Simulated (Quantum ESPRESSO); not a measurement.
# AlGa3P4 (ordered alloy, x = 0.75, cubic ordering, run in its primitive cell, cell built by hand): band edges, effective masses and transport, part 3 of 8

Aim: where do the bands of AlGa3P4 (ordered alloy, x = 0.75, cubic ordering, run in its primitive cell, cell built by hand) have their extrema, how heavy are electrons and holes, and what Seebeck coefficient follows?

Quantum ESPRESSO 7.5; DFT PBEsol, scalar-relativistic, plane waves, GBRV ultrasoft pseudopotentials.

So far, gap on the ground-state mesh (eV): step 2 (a first look on a coarse mesh) 1.53; step 3 (relaxing cell and atoms, occupations fixed, SCF threshold …) 1.51. The relaxed cell has a = 5.440 Å (conventional setting).

The structure was built from a prototype and need not be the compound's stable phase.

## Step 4: Ground state

The self-consistent density of the unstrained cell, on which its band runs build.

Input file scf.in:

```
&CONTROL
  calculation = 'scf'
  prefix      = 'x'
  outdir      = './tmp'
  pseudo_dir  = './pseudo'
  tprnfor     = .true.
  tstress     = .true.
/
&SYSTEM
  ibrav       = 0
  nat         = 8
  ntyp        = 3
  ecutwfc     = 45.0
  ecutrho     = 270.0
  occupations = 'fixed'
  nbnd        = 42
/
&ELECTRONS
  conv_thr         = 1.0d-12
  mixing_beta      = 0.7
  electron_maxstep = 100
/
ATOMIC_SPECIES
 Ga     69.7230  Ga.upf
 Al     26.9815  Al.upf
 P      30.9738  P.upf
CELL_PARAMETERS angstrom
     5.440053927    0.000000000    0.000000000
     0.000000000    5.440053927    0.000000000
     0.000000000    0.000000000    5.440053927
ATOMIC_POSITIONS crystal
 Ga     0.000000000   0.000000000   0.500000000
 Ga     0.000000000   0.500000000   0.000000000
 Ga     0.500000000   0.000000000   0.000000000
 Al     0.500000000   0.500000000   0.500000000
 P      0.249873399   0.249873399   0.750126601
 P      0.249873399   0.750126601   0.249873399
 P      0.750126601   0.249873399   0.249873399
 P      0.750126601   0.750126601   0.750126601
K_POINTS automatic
 4 4 4 0 0 0
```

Run with:

```console
OMP_NUM_THREADS=1 mpirun -n 4 pw.x -nk 4 -in scf.in > scf.out
```

The log of the run:

```text
[banner, memory and clock lines left out]
Program PWSCF v.7.5

     Message from routine setup:
     using ibrav=0 with symmetry is DISCOURAGED, use correct ibrav instead

     G-vector sticks info

     bravais-lattice index     =            0
     lattice parameter (alat)  =      10.2802  a.u.
     unit-cell volume          =    1086.4412 (a.u.)^3
     number of atoms/cell      =            8
     number of atomic types    =            3
     number of electrons       =        80.00
     number of Kohn-Sham states=           42
     kinetic-energy cutoff     =      45.0000  Ry
     charge density cutoff     =     270.0000  Ry
     scf convergence threshold =      1.0E-12
     mixing beta               =       0.7000
     number of iterations used =            8  plain     mixing
     Exchange-correlation= SLA  PW   PSX  PSC
                           (   1   4  10   8   0   0   0)

     celldm(1)=  10.280212  celldm(2)=   0.000000  celldm(3)=   0.000000
     celldm(4)=   0.000000  celldm(5)=   0.000000  celldm(6)=   0.000000

     crystal axes: (cart. coord. in units of alat)
               a(1) = (   1.000000   0.000000   0.000000 )
               a(2) = (   0.000000   1.000000   0.000000 )
               a(3) = (   0.000000   0.000000   1.000000 )

     reciprocal axes: (cart. coord. in units 2 pi/alat)
               b(1) = (  1.000000  0.000000  0.000000 )
               b(2) = (  0.000000  1.000000  0.000000 )
               b(3) = (  0.000000  0.000000  1.000000 )

     PseudoPot. # 1 for Ga read from file:
     ./pseudo/Ga.upf
     Pseudo is Ultrasoft + core correction, Zval = 19.0
     Using radial grid of  871 points,  6 beta functions with:
                l(1) =   0
                l(2) =   0
                l(3) =   1
                l(4) =   1
                l(5) =   2
                l(6) =   2
     Q(r) pseudized with  8 coefficients,  rinner =    1.250   1.250   1.250
                                                       1.250   1.250

     PseudoPot. # 2 for Al read from file:
     ./pseudo/Al.upf
     Pseudo is Ultrasoft + core correction, Zval =  3.0
     Using radial grid of  893 points,  3 beta functions with:
                l(1) =   0
                l(2) =   1
                l(3) =   2
     Q(r) pseudized with  8 coefficients,  rinner =    0.900   0.900   0.900
                                                       0.900   0.900

     PseudoPot. # 3 for P  read from file:
     ./pseudo/P.upf
     Pseudo is Ultrasoft + core correction, Zval =  5.0
     Using radial grid of  903 points,  6 beta functions with:
                l(1) =   0
                l(2) =   0
                l(3) =   1
                l(4) =   1
                l(5) =   2
                l(6) =   2
     Q(r) pseudized with  8 coefficients,  rinner =    1.300   1.300   1.300
                                                       1.300   1.300

     atomic species   valence    mass     pseudopotential
     Ga               19.00    69.72300     Ga( 1.00)
     Al                3.00    26.98150     Al( 1.00)
     P                 5.00    30.97380     P ( 1.00)

     24 Sym. Ops. (no inversion) found

   Cartesian axes

     site n.     atom                  positions (alat units)
         1        Ga     tau(   1) = (   0.0000000   0.0000000   0.5000000  )
         2        Ga     tau(   2) = (   0.0000000   0.5000000   0.0000000  )
         3        Ga     tau(   3) = (   0.5000000   0.0000000   0.0000000  )
         4        Al     tau(   4) = (   0.5000000   0.5000000   0.5000000  )
         5        P      tau(   5) = (   0.2498734   0.2498734   0.7501266  )
         6        P      tau(   6) = (   0.2498734   0.7501266   0.2498734  )
         7        P      tau(   7) = (   0.7501266   0.2498734   0.2498734  )
         8        P      tau(   8) = (   0.7501266   0.7501266   0.7501266  )

     number of k points=    10
                       cart. coord. in units 2pi/alat
        k(    1) = (   0.0000000   0.0000000   0.0000000), wk =   0.0312500
        k(    2) = (   0.0000000   0.0000000   0.2500000), wk =   0.1875000
        k(    3) = (   0.0000000   0.0000000  -0.5000000), wk =   0.0937500
        k(    4) = (   0.0000000   0.2500000   0.2500000), wk =   0.3750000
        k(    5) = (   0.0000000   0.2500000  -0.5000000), wk =   0.3750000
        k(    6) = (   0.0000000  -0.5000000  -0.5000000), wk =   0.0937500
        k(    7) = (   0.2500000   0.2500000   0.2500000), wk =   0.2500000
        k(    8) = (   0.2500000   0.2500000  -0.5000000), wk =   0.3750000
        k(    9) = (   0.2500000  -0.5000000  -0.5000000), wk =   0.1875000
        k(   10) = (  -0.5000000  -0.5000000  -0.5000000), wk =   0.0312500

     Dense  grid:    81217 G-vectors     FFT dimensions: (  54,  54,  54)

     Smooth grid:    44059 G-vectors     FFT dimensions: (  45,  45,  45)

     Initial potential from superposition of free atoms

     starting charge      76.9970, renormalised to      80.0000
     Starting wfcs are   56 randomized atomic wfcs

     per-process dynamical memory:    75.1 Mb

     Self-consistent Calculation

     iteration #  1     ecut=    45.00 Ry     beta= 0.70
     Davidson diagonalization with overlap
     ethr =  1.00E-02,  avg # of iterations =  3.2

     total energy              =   -1304.96677321 Ry
     estimated scf accuracy    <      14.18351106 Ry

     iteration #  2     ecut=    45.00 Ry     beta= 0.70
     Davidson diagonalization with overlap
     ethr =  1.00E-02,  avg # of iterations =  3.2

     total energy              =   -1311.87136503 Ry
     estimated scf accuracy    <      14.34120050 Ry

     iteration #  3     ecut=    45.00 Ry     beta= 0.70
     Davidson diagonalization with overlap
     ethr =  1.00E-02,  avg # of iterations =  2.0

     total energy              =   -1313.76891114 Ry
     estimated scf accuracy    <       0.68449690 Ry

     iteration #  4     ecut=    45.00 Ry     beta= 0.70
     Davidson diagonalization with overlap
     ethr =  8.56E-04,  avg # of iterations =  2.0

     total energy              =   -1313.78413382 Ry
     estimated scf accuracy    <       0.11287019 Ry

     iteration #  5     ecut=    45.00 Ry     beta= 0.70
     Davidson diagonalization with overlap
     ethr =  1.41E-04,  avg # of iterations =  4.4

     total energy              =   -1313.81736806 Ry
     estimated scf accuracy    <       0.00038194 Ry

     iteration #  6     ecut=    45.00 Ry     beta= 0.70
     Davidson diagonalization with overlap
     ethr =  4.77E-07,  avg # of iterations = 11.1

     total energy              =   -1313.81847947 Ry
     estimated scf accuracy    <       0.00056759 Ry

     iteration #  7     ecut=    45.00 Ry     beta= 0.70
     Davidson diagonalization with overlap
     ethr =  4.77E-07,  avg # of iterations =  2.0

     total energy              =   -1313.81852246 Ry
     estimated scf accuracy    <       0.00011560 Ry

     iteration #  8     ecut=    45.00 Ry     beta= 0.70
     Davidson diagonalization with overlap
     ethr =  1.45E-07,  avg # of iterations =  2.9

     total energy              =   -1313.81853860 Ry
     estimated scf accuracy    <       0.00001459 Ry

     iteration #  9     ecut=    45.00 Ry     beta= 0.70
     Davidson diagonalization with overlap
     ethr =  1.82E-08,  avg # of iterations =  4.7

     total energy              =   -1313.81854390 Ry
     estimated scf accuracy    <       0.00000027 Ry

     iteration # 10     ecut=    45.00 Ry     beta= 0.70
     Davidson diagonalization with overlap
     ethr =  3.32E-10,  avg # of iterations =  8.8

     total energy              =   -1313.81854467 Ry
     estimated scf accuracy    <       0.00000011 Ry

     iteration # 11     ecut=    45.00 Ry     beta= 0.70
     Davidson diagonalization with overlap
     ethr =  1.39E-10,  avg # of iterations =  2.1

     total energy              =   -1313.81854469 Ry
     estimated scf accuracy    <          2.2E-09 Ry

     iteration # 12     ecut=    45.00 Ry     beta= 0.70
     Davidson diagonalization with overlap
     ethr =  2.80E-12,  avg # of iterations =  8.1

     total energy              =   -1313.81854470 Ry
     estimated scf accuracy    <          1.5E-09 Ry

     iteration # 13     ecut=    45.00 Ry     beta= 0.70
     Davidson diagonalization with overlap
     ethr =  1.88E-12,  avg # of iterations =  2.0

     total energy              =   -1313.81854470 Ry
     estimated scf accuracy    <          2.5E-10 Ry

     iteration # 14     ecut=    45.00 Ry     beta= 0.70
     Davidson diagonalization with overlap
     ethr =  3.16E-13,  avg # of iterations =  4.8

     total energy              =   -1313.81854470 Ry
     estimated scf accuracy    <          1.3E-11 Ry

     iteration # 15     ecut=    45.00 Ry     beta= 0.70
     Davidson diagonalization with overlap
     ethr =  1.00E-13,  avg # of iterations =  2.9

     total energy              =   -1313.81854470 Ry
     estimated scf accuracy    <          1.4E-12 Ry

     iteration # 16     ecut=    45.00 Ry     beta= 0.70
     Davidson diagonalization with overlap
     ethr =  1.00E-13,  avg # of iterations =  1.0

     End of self-consistent calculation

          k = 0.0000 0.0000 0.0000 (  5497 PWs)   bands (ev):

   -86.7159 -86.7159 -86.7159 -86.7155 -86.7155 -86.7155 -86.7141 -86.7141
   -86.7141  -7.4423  -7.4423  -7.4423  -7.3352  -7.3352  -7.3352  -7.2921
    -7.2913  -7.2913  -7.2913  -7.2774  -7.2774  -7.2441  -7.2441  -7.2346
    -5.2890  -2.3997  -2.3997  -2.3997   0.3084   0.3084   1.1308   4.4456
     4.4456   4.4456   4.4773   4.4773   4.4773   7.0369   7.0369   7.0369
     8.5487   8.5490

          k = 0.0000 0.0000 0.2500 (  5530 PWs)   bands (ev):

   -86.7159 -86.7159 -86.7159 -86.7158 -86.7157 -86.7157 -86.7142 -86.7142
   -86.7142  -7.4359  -7.4353  -7.4353  -7.3485  -7.3338  -7.3338  -7.3031
    -7.3031  -7.2925  -7.2853  -7.2762  -7.2706  -7.2494  -7.2440  -7.2394
    -5.0266  -3.1643  -2.3574  -2.3574   0.4174   0.8351   1.7671   3.8990
     3.9869   4.0332   4.0332   4.7150   4.7150   5.6244   6.4303   6.4303
     8.6154   9.4494

          k = 0.0000 0.0000-0.5000 (  5542 PWs)   bands (ev):

   -86.7159 -86.7159 -86.7158 -86.7158 -86.7158 -86.7158 -86.7144 -86.7143
   -86.7143  -7.4274  -7.4273  -7.4273  -7.3631  -7.3266  -7.3266  -7.3218
    -7.3218  -7.2932  -7.2768  -7.2733  -7.2607  -7.2585  -7.2478  -7.2437
    -4.3669  -4.1681  -2.3138  -2.3138   0.5451   1.0740   3.3574   3.4399
     3.5497   3.6945   3.6945   3.8149   5.3652   5.3652   5.5002   5.5002
     9.1839   9.3517

          k = 0.0000 0.2500 0.2500 (  5522 PWs)   bands (ev):

   -86.7159 -86.7159 -86.7158 -86.7158 -86.7156 -86.7156 -86.7143 -86.7142
[...]
9.1408   9.8468

          k = 0.0000 0.2500-0.5000 (  5548 PWs)   bands (ev):

[...]
10.2256  10.4167

          k = 0.0000-0.5000-0.5000 (  5472 PWs)   bands (ev):

[...]
10.1069  10.2604

          k = 0.2500 0.2500 0.2500 (  5527 PWs)   bands (ev):

[...]
9.3312   9.3639

          k = 0.2500 0.2500-0.5000 (  5558 PWs)   bands (ev):

[...]
9.7399   9.9428

          k = 0.2500-0.5000-0.5000 (  5552 PWs)   bands (ev):

[...]
-7.3246  -7.3243  -7.2571  -7.2563  -7.2563  -7.2537  -7.2525  -7.2525
    -3.4397  -3.4304  -3.4304  -3.1218   0.9363   0.9363   0.9607   1.5275
     4.8261   4.8507   4.8507   4.9570   5.9334   5.9544   5.9544   6.0025
     9.6512   9.7239

          k =-0.5000-0.5000-0.5000 (  5520 PWs)   bands (ev):

   -86.7159 -86.7159 -86.7159 -86.7157 -86.7157 -86.7157 -86.7143 -86.7143
   -86.7140  -7.4416  -7.4063  -7.4063  -7.4063  -7.3335  -7.3335  -7.3335
    -7.3246  -7.3246  -7.2555  -7.2555  -7.2555  -7.2494  -7.2494  -7.2494
    -3.3382  -3.3382  -3.3382  -3.0322   0.4514   0.4514   0.4514   1.0250
     5.9674   5.9674   5.9674   5.9946   5.9946   6.0463   6.0463   6.0463
     8.6986   8.6986

     highest occupied, lowest unoccupied level (ev):     7.0369    8.5487

!    total energy              =   -1313.81854470 Ry
     estimated scf accuracy    <          5.7E-14 Ry

     The total energy is the sum of the following terms:
     one-electron contribution =   -1269.05921097 Ry
     hartree contribution      =     661.96828252 Ry
     xc contribution           =    -171.87802161 Ry
     ewald contribution        =    -534.84959463 Ry

     convergence has been achieved in  16 iterations

     Forces acting on atoms (cartesian axes, Ry/au):

     atom    1 type  1   force =     0.00000000    0.00000000    0.00000000
     atom    2 type  1   force =     0.00000000    0.00000000    0.00000000
     atom    3 type  1   force =     0.00000000    0.00000000    0.00000000
     atom    4 type  2   force =     0.00000000    0.00000000    0.00000000
     atom    5 type  3   force =     0.00000008    0.00000008   -0.00000008
     atom    6 type  3   force =     0.00000008   -0.00000008    0.00000008
     atom    7 type  3   force =    -0.00000008    0.00000008    0.00000008
     atom    8 type  3   force =    -0.00000008   -0.00000008   -0.00000008

     Total force =     0.000000     Total SCF correction =     0.000000
     SCF correction compared to forces is large: reduce conv_thr to get better values

     Computing stress (Cartesian axis) and pressure

          total   stress  (Ry/bohr**3)                   (kbar)     P=       -0.11
  -0.00000071   0.00000000   0.00000000           -0.11        0.00        0.00
   0.00000000  -0.00000071   0.00000000            0.00       -0.11        0.00
   0.00000000   0.00000000  -0.00000071            0.00        0.00       -0.11

     XML data file, charge density, pseudopotentials, collected wavefunctions
```

Elapsed: 21 s, on 4 MPI ranks of Intel Xeon 6975P-C (Granite Rapids), shared host; peak memory 0.19 GiB; 83 s of CPU time.

Numbers from this step:

```
pressure : -0.01100 GPa
```

At this level the gap is 1.51 eV on the k-mesh of the self-consistent run, which can miss the band edges.

[end of part 3 of 8]

[Launcher and loader lines and one remark on files are left out of these logs.]

[Logs are printed without paths, hosts, clocks, repeated set-up lines and the standing remarks that a program may print on its own settings, such as how far it seeks lower states.]

[Hosts, paths, dates, database ids (printed as entryN), source tags and the programs' standing remarks are cut or masked in the printed files.]
